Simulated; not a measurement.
# CoFe/ZnS/CoFe: conductance against the thickness of the layer, part 3 of 9

Wanted: T(E), the conductance and its decay constant for CoFe/ZnS/CoFe. Both electrodes are CoFe B2(001) sqrt2 x sqrt2; the barrier is ZnS zinc blende(001) (Zn and S faces). In the first transport cell, after relaxation, the nearest pair of electrode and barrier is Co–Zn at 2.52 Å, at a slant, at the lower face and Co–S at 2.34 Å, at a slant, at the upper one. All share a net of side 4.016 Å, which strains the lower electrode by +0.0 % and the barrier by +4.2 %, against typed lattice constants near PBE's. The first steps treat the bulk electrodes alone.

PBE DFT, plane waves, PAW files (the session's first sound run).

So far. Step 3 (Relaxation): The largest force component on a free atom ends at 0.019 eV/Å. The work functions of the outer faces are 3.96 and 3.93 eV. Step 4 (T(E) of the junction): At the Fermi level the transmission is 0.063 (up) and 0.0012 (down), as a zone mean for one spin on this coarse mesh. At the Fermi level the layers of this cell's barrier hold from 0.031 to 0.27 states an eV and atom.

The structure was built from a prototype and need not be the compound's stable phase.

## 5. Conductance, atomic planes in the barrier 4, gap between the electrodes 6.87 Å

Level of this step: PBE DFT, plane waves, PAW files; ballistic transmission by layer matching between semi-infinite leads.

System of this step: CoFe/ZnS/CoFe. The cell holds 56 atoms: 28 Co, 24 Fe, 2 Zn and 2 S. Its edges and angles: a = 4.016 Å, b = 4.016 Å, c = 54.867 Å, α = 90.0°, β = 90.0°, γ = 90.0°. Regions: left electrode, 26 atoms (14 Co and 12 Fe); barrier, 4 atoms (2 Zn and 2 S); right electrode, 26 atoms (14 Co and 12 Fe). Vacuum lies along c.

The conductance needs T(E) within ten thermal energies of the Fermi level, on steps under 1.5 kT, and a finer mesh (20×20), since the current can rest on few wavevectors.

Input file input.yaml:

```yaml
crystal:
  lattice:
    - [4.016, 0.0, 0.0]
    - [0.0, 4.016, 0.0]
    - [0.0, 0.0, 54.8670176543]
  atoms:
    - { symbol: Co, position: [0.0, 0.0, 0.1275812009], spin: 1.7 }
    - { symbol: Co, position: [0.5, 0.5, 0.1275812009], spin: 1.7 }
    - { symbol: Fe, position: [0.5, 0.0, 0.1535477779], spin: 2.4 }
    - { symbol: Fe, position: [0.0, 0.5, 0.1535477779], spin: 2.4 }
    - { symbol: Co, position: [0.0, 0.0, 0.1795143549], spin: 1.7 }
    - { symbol: Co, position: [0.5, 0.5, 0.1795143549], spin: 1.7 }
    - { symbol: Fe, position: [0.5, 0.0, 0.205480932], spin: 2.4 }
    - { symbol: Fe, position: [0.0, 0.5, 0.205480932], spin: 2.4 }
    - { symbol: Co, position: [0.0, 0.0, 0.231447509], spin: 1.7 }
    - { symbol: Co, position: [0.5, 0.5, 0.231447509], spin: 1.7 }
    - { symbol: Fe, position: [0.5, 0.0, 0.2574140861], spin: 2.4 }
    - { symbol: Fe, position: [0.0, 0.5, 0.2574140861], spin: 2.4 }
    - { symbol: Co, position: [0.0, 0.0, 0.2833806631], spin: 1.7 }
    - { symbol: Co, position: [0.5, 0.5, 0.2833806631], spin: 1.7 }
    - { symbol: Fe, position: [0.5, 0.0, 0.3093472402], spin: 2.4 }
    - { symbol: Fe, position: [0.0, 0.5, 0.3093472402], spin: 2.4 }
    - { symbol: Co, position: [0.0, 0.0, 0.3353138172], spin: 1.7 }
    - { symbol: Co, position: [0.5, 0.5, 0.3353138172], spin: 1.7 }
    - { symbol: Fe, position: [0.5, 0.0, 0.3612803942], spin: 2.4 }
    - { symbol: Fe, position: [0.0, 0.5, 0.3612803942], spin: 2.4 }
    - { symbol: Co, position: [0.0, 0.0, 0.3872469713], spin: 1.7 }
    - { symbol: Co, position: [0.5, 0.5, 0.3872469713], spin: 1.7 }
    - { symbol: Fe, position: [0.5, 0.0, 0.4132135483], spin: 2.4 }
    - { symbol: Fe, position: [0.0, 0.5, 0.4132135483], spin: 2.4 }
    - { symbol: Co, position: [0.0, 0.0, 0.4371872496], spin: 1.7 }
    - { symbol: Co, position: [0.5, 0.5, 0.435638138], spin: 1.7 }
    - { symbol: Zn, position: [0.5, 0.0, 0.4650461555] }
    - { symbol: S, position: [0.0, 0.0, 0.4901672729] }
    - { symbol: Zn, position: [0.0, 0.5, 0.5132094382] }
    - { symbol: S, position: [0.5, 0.5, 0.5393901722] }
    - { symbol: Co, position: [0.0, 0.5, 0.5613942338], spin: 1.7 }
    - { symbol: Co, position: [0.5, 0.0, 0.561958718], spin: 1.7 }
    - { symbol: Fe, position: [0.5, 0.5, 0.5867864517], spin: 2.4 }
    - { symbol: Fe, position: [0.0, 0.0, 0.5867864517], spin: 2.4 }
    - { symbol: Co, position: [0.0, 0.5, 0.6127530287], spin: 1.7 }
    - { symbol: Co, position: [0.5, 0.0, 0.6127530287], spin: 1.7 }
    - { symbol: Fe, position: [0.5, 0.5, 0.6387196058], spin: 2.4 }
    - { symbol: Fe, position: [0.0, 0.0, 0.6387196058], spin: 2.4 }
    - { symbol: Co, position: [0.0, 0.5, 0.6646861828], spin: 1.7 }
    - { symbol: Co, position: [0.5, 0.0, 0.6646861828], spin: 1.7 }
    - { symbol: Fe, position: [0.5, 0.5, 0.6906527598], spin: 2.4 }
    - { symbol: Fe, position: [0.0, 0.0, 0.6906527598], spin: 2.4 }
    - { symbol: Co, position: [0.0, 0.5, 0.7166193369], spin: 1.7 }
    - { symbol: Co, position: [0.5, 0.0, 0.7166193369], spin: 1.7 }
    - { symbol: Fe, position: [0.5, 0.5, 0.7425859139], spin: 2.4 }
    - { symbol: Fe, position: [0.0, 0.0, 0.7425859139], spin: 2.4 }
    - { symbol: Co, position: [0.0, 0.5, 0.768552491], spin: 1.7 }
    - { symbol: Co, position: [0.5, 0.0, 0.768552491], spin: 1.7 }
    - { symbol: Fe, position: [0.5, 0.5, 0.794519068], spin: 2.4 }
    - { symbol: Fe, position: [0.0, 0.0, 0.794519068], spin: 2.4 }
    - { symbol: Co, position: [0.0, 0.5, 0.8204856451], spin: 1.7 }
    - { symbol: Co, position: [0.5, 0.0, 0.8204856451], spin: 1.7 }
    - { symbol: Fe, position: [0.5, 0.5, 0.8464522221], spin: 2.4 }
    - { symbol: Fe, position: [0.0, 0.0, 0.8464522221], spin: 2.4 }
    - { symbol: Co, position: [0.0, 0.5, 0.8724187991], spin: 1.7 }
    - { symbol: Co, position: [0.5, 0.0, 0.8724187991], spin: 1.7 }
magnetization:
  spin_polarized: true
kpoints:
  mp_grid: { grid: [8, 8, 1] }
scf:
  occupations: { method: fermi_dirac, width: 0.1 }
  max_iter: 150
hamiltonian:
  xc: pbe
output:
  transmission:
    kmesh: [20, 20]
    e_range: [-0.26, 0.27]
    de: 0.0375
    leads: [[10, 14], [42, 46]]
```

Launch:

```
> dft run input.yaml --threads 8 --pin off --max-ram 40960MiB --backend cuda --events-out ev --progress --plain --runs-dir out
```

Numbers of over 12 decimals in the logs are rounded to 6 here.

Output:

```text
[...]
Crystal: 56 atoms, lattice volume = 884.909 Å³
Basis set: ecut = 420 eV, 17319 PW (Γ)
Bands: 601, of which v1, the nominal top of the filled ones, is band 448 counted from 1 (447 counted from 0)
Symmetry: 4 space group operations
[...]
k-points: 25 of 64
[...]
Starting moments: Σ|m| = 105.2 μB on 52 of 56 sites
[...]
SCF iter   1: F=—  HF=-259491.924892 eV  |F-HF|=—  |Δ(HF+E_count)|=         —  Δρ=9.63e-2 (↑2.77e-2 ↓9.63e-2)  dr2=1.83e2  dr2_m=2.70e1  M=117.263 μB ∫|m|=119.093 μB  β_m=0.30  ethr=3.10e-3  ⟨swp⟩=6.7  Hψ=121282  notcnv=0  defer=1840
[...]
SCF iter   6: F=—  HF=-259504.591877 eV  |F-HF|=—  |Δ(HF+E_count)|=   1.25e-1  Δρ=2.07e-3 (↑2.07e-3 ↓1.72e-3)  dr2=1.13e-1  dr2_m=1.70e-2  M=114.307 μB ∫|m|=121.198 μB  β_m=0.70  ethr=4.87e-5  ⟨swp⟩=2.1  Hψ=45809  notcnv=0  defer=3629
[...]
SCF iter  15: F=—  HF=-259504.665853 eV  |F-HF|=—  |Δ(HF+E_count)|=   2.97e-7  Δρ=1.69e-6 (↑1.69e-6 ↓1.36e-6)  dr2=5.24e-8  dr2_m=5.26e-9  M=114.100 μB ∫|m|=121.248 μB  β_m=0.48  ethr=4.47e-11  ⟨swp⟩=3.5  Hψ=61904  notcnv=0  defer=3622
[...]
SCF 1 converged in 17 iterations: F = -259504.665853 eV  dr2 = 2.32e-8
[...]
SCF converged after 17 iterations
[...]
--- Transmission ---
  basis      : 145 plane waves across, 49 finite elements along
  points     : 121, standing for a mesh of 20 x 20
  on the GPU : 121 up, 121 down of these points
  filling    : by the input's occupations and mesh, since the crystals that have channels conduct as metals do. If one of these is a semiconductor, that mesh has misplaced its level
[...]
filled         : 49.6 meV under the level at which it is neutral
    channels       : 2.187500e0 up, 1.502500e0 down
    conductance    : 8.8828e14 S/m² at 300 K; may be off by some 0.0 % by where its bands' edges are placed, 3.3 % from the k-mesh, 10.5 % from the distance to neutral
    slowest decay  : 0.0329 /Å at (0.3000, 0.0500)
[...]
filled         : 50.9 meV under the level at which it is neutral
    channels       : 2.187500e0 up, 1.502500e0 down
[...]
slowest decay  : 0.0441 /Å at (0.5000, 0.1500)
  junction   : crystal 0 to crystal 1, 14.84 to 40.03 Å
    transmission   : 2.155855e-1 up, 2.339946e-2 down
    conductance    : 5.9701e13 S/m² at 300 K (6.0306e13 on every other point, 6.0338e13 on every other energy)
    error estimate : 1.1 % from the energy spacing and 0.8 % from band edges of the leads and from resonances (wavevectors taken as independent; lower de), 5.1 % from the k-mesh, 53.8 % from the steps of its leads' Hamiltonians or their offsets (lay more layers), 9.8 % from the distance to neutral
    resistance     : 1.5267e-2 Ω µm² beyond half of each lead's own
```

Run time: 4.3 min. Hardware: 1 × NVIDIA GB200 with 8 threads of Arm Neoverse V2, shared host; peak memory 3 GiB.

This step gave:

```yaml
free_energy: -259504.6659 eV
fermi_energy: 12.05 eV
transmission_at_the_fermi_level_spin_up: 0.2156
transmission_at_the_fermi_level_spin_down: 0.02340
potential_step_in_the_lower_lead: 60.9 meV
ballistic_conductance_of_the_lower_lead: 8.88e14 S/m²
potential_step_in_the_upper_lead: 61.5 meV
ballistic_conductance_of_the_upper_lead: 8.85e14 S/m²
junction_conductance: 5.97e13 S/m²
error_estimates_by_source_in_the_log_s_order: 1.1, 0.8, 5.1, 53.8, 9.8 %
resistance_area_product_beyond_the_leads: 0.01527 Ω um²
```

Each spin. Table of transmission, zone mean by energy, zero at the Fermi level:

```
energy (eV)  transmission, up  transmission, down
     -0.260             0.209             0.00209
     -0.223             0.206             0.00138
     -0.185             0.194             0.00120
     -0.147             0.197             0.00403
     -0.110             0.200             0.00612
     -0.072             0.205              0.0154
     -0.035             0.213              0.0249
      0.003             0.216              0.0234
      0.040             0.219              0.0532
      0.077             0.218              0.0750
      0.115             0.216              0.0849
      0.152             0.217              0.0745
      0.190             0.226              0.0543
      0.228             0.237              0.0248
      0.265             0.240              0.0272
```

Each spin. Table of open channels, zone mean by energy, zero at the Fermi level:

```csv
energy (eV),"lower lead, up","upper lead, up","lower lead, down","upper lead, down"
-0.260,1.98,1.98,0.608,0.608
-0.223,1.99,1.99,0.627,0.647
-0.185,2.01,2.03,0.698,0.677
-0.147,2.06,2.06,0.868,0.868
-0.110,2.09,2.09,1.00,0.973
-0.072,2.12,2.12,1.08,1.08
-0.035,2.21,2.21,1.19,1.19
0.003,2.19,2.19,1.50,1.50
0.040,2.19,2.19,1.76,1.76
0.077,2.23,2.23,2.08,2.08
0.115,2.20,2.20,2.49,2.41
0.152,2.22,2.22,2.79,2.73
0.190,2.30,2.30,3.50,3.50
0.228,2.34,2.34,3.73,3.74
0.265,2.30,2.30,3.94,3.92
```

Transmission over k1 and k2. At 0.0025 eV from the Fermi level, spin up.

Values, 12 rows by 16 columns, each cell a mean:
```
0.078 0.121 0.154 0.063 0.008 0.020 0.061 0.096 0.104 0.091 0.054 0.014 0.015 0.087 0.152 0.112
0.029 0.056 0.093 0.076 0.014 0.017 0.070 0.129 0.147 0.121 0.056 0.013 0.026 0.083 0.087 0.050
0.006 0.009 0.024 0.054 0.055 0.053 0.158 0.258 0.297 0.243 0.139 0.037 0.063 0.048 0.020 0.008
0.066 0.082 0.068 0.117 0.175 0.210 0.311 0.482 0.545 0.455 0.281 0.207 0.161 0.100 0.077 0.077
0.159 0.195 0.279 0.321 0.454 0.521 0.585 0.682 0.730 0.664 0.573 0.512 0.418 0.319 0.262 0.184
0.224 0.276 0.402 0.458 0.650 0.725 0.770 0.806 0.822 0.800 0.764 0.716 0.600 0.457 0.376 0.260
0.192 0.236 0.347 0.392 0.555 0.630 0.684 0.746 0.779 0.735 0.675 0.621 0.511 0.393 0.323 0.223
0.101 0.123 0.141 0.191 0.275 0.320 0.407 0.561 0.624 0.534 0.385 0.313 0.255 0.178 0.142 0.117
0.023 0.029 0.020 0.054 0.086 0.093 0.210 0.348 0.398 0.327 0.182 0.082 0.085 0.044 0.025 0.027
0.010 0.026 0.060 0.080 0.026 0.030 0.097 0.167 0.192 0.157 0.082 0.022 0.039 0.079 0.052 0.022
0.063 0.101 0.135 0.055 0.008 0.018 0.062 0.104 0.116 0.098 0.053 0.013 0.013 0.076 0.133 0.092
0.046 0.138 0.165 0.079 0.009 0.016 0.054 0.083 0.088 0.079 0.047 0.010 0.020 0.098 0.171 0.123
```
Columns: k1 (b1) from -0.5 to 0.45; rows upwards: k2 (b2) from -0.5 to 0.45.

Transmission over k1 and k2. At 0.0025 eV from the Fermi level, spin dn; zeros and values more than six decades under the largest are shown at that floor.

log10 of the mean of each cell; the least values stand at a floor. Values, 12 rows by 16 columns:
```
-1.5 -1.8 -2.1 -2.6 -3.0 -2.1 -2.3 -6.2 -6.2 -6.2 -2.1 -2.2 -3.4 -2.5 -2.1 -1.7
-1.6 -1.9 -2.4 -3.2 -3.9 -3.8 -6.2 -6.2 -6.2 -6.2 -6.2 -3.7 -3.8 -3.1 -2.3 -1.8
-2.3 -2.9 -3.4 -3.9 -6.2 -4.7 -4.0 -3.9 -4.7 -3.9 -4.0 -5.0 -4.8 -3.7 -3.4 -2.8
-2.1 -2.6 -4.0 -6.2 -1.9 -1.4 -1.6 -1.7 -1.2 -1.6 -1.7 -1.3 -4.1 -6.2 -3.8 -2.5
-4.0 -3.6 -6.2 -6.2 -2.4 -0.8 -0.6 -0.5 -1.1 -0.5 -0.5 -1.1 -3.4 -6.2 -6.2 -3.4
-6.2 -6.2 -6.2 -6.2 -3.2 -1.5 -1.3 -1.6 -2.3 -1.6 -1.2 -1.8 -4.0 -6.2 -6.2 -6.2
-6.2 -6.2 -6.2 -6.2 -2.6 -0.9 -0.6 -0.6 -1.3 -0.6 -0.6 -1.2 -3.4 -6.2 -6.2 -6.2
-2.6 -2.8 -4.5 -6.2 -2.1 -1.2 -0.9 -0.9 -1.3 -0.9 -1.0 -1.3 -3.7 -6.2 -4.3 -2.7
-2.3 -2.8 -3.8 -5.1 -2.2 -1.7 -2.6 -3.2 -1.4 -3.2 -2.5 -1.6 -6.2 -4.8 -3.6 -2.7
-1.8 -2.1 -2.7 -3.4 -4.5 -6.2 -6.2 -6.2 -6.2 -6.2 -6.2 -6.2 -4.1 -3.4 -2.6 -2.0
-1.6 -1.8 -2.1 -2.8 -3.2 -2.5 -2.7 -6.2 -6.2 -6.2 -2.6 -2.6 -3.6 -2.6 -2.1 -1.7
-1.6 -1.7 -2.2 -2.5 -2.6 -1.9 -2.4 -6.2 -6.2 -6.2 -2.3 -1.9 -3.2 -2.4 -2.2 -1.6
```
Columns: k1 (b1) from -0.5 to 0.45; rows upwards: k2 (b2) from -0.5 to 0.45.

G = 6.0e13 S/m² (1/G = 0.0168 Ω µm²). The largest error estimate is 54 %, from the leads' potential steps. In the worse lead the potential repeats within 62 meV, which the program flags as too much for a lead, so G carries that doubt. By hand, Landauer's formula with T at one energy: G = (e²/h) ΣT / A = 3.874e-5 S × 0.239 / 16.13 Å² = 5.7e13 S/m², with T summed over both spins. The printed value averages T over the Fermi window and is 1.0 times this.

[end of part 3 of 9]

[Logs are printed without paths, hosts, clocks, repeated set-up lines and the standing remarks that a program may print on its own settings, such as how far it seeks lower states.]

[Hosts, paths, dates, database ids (printed as entryN), source tags and the programs' standing remarks are cut or masked in the printed files.]
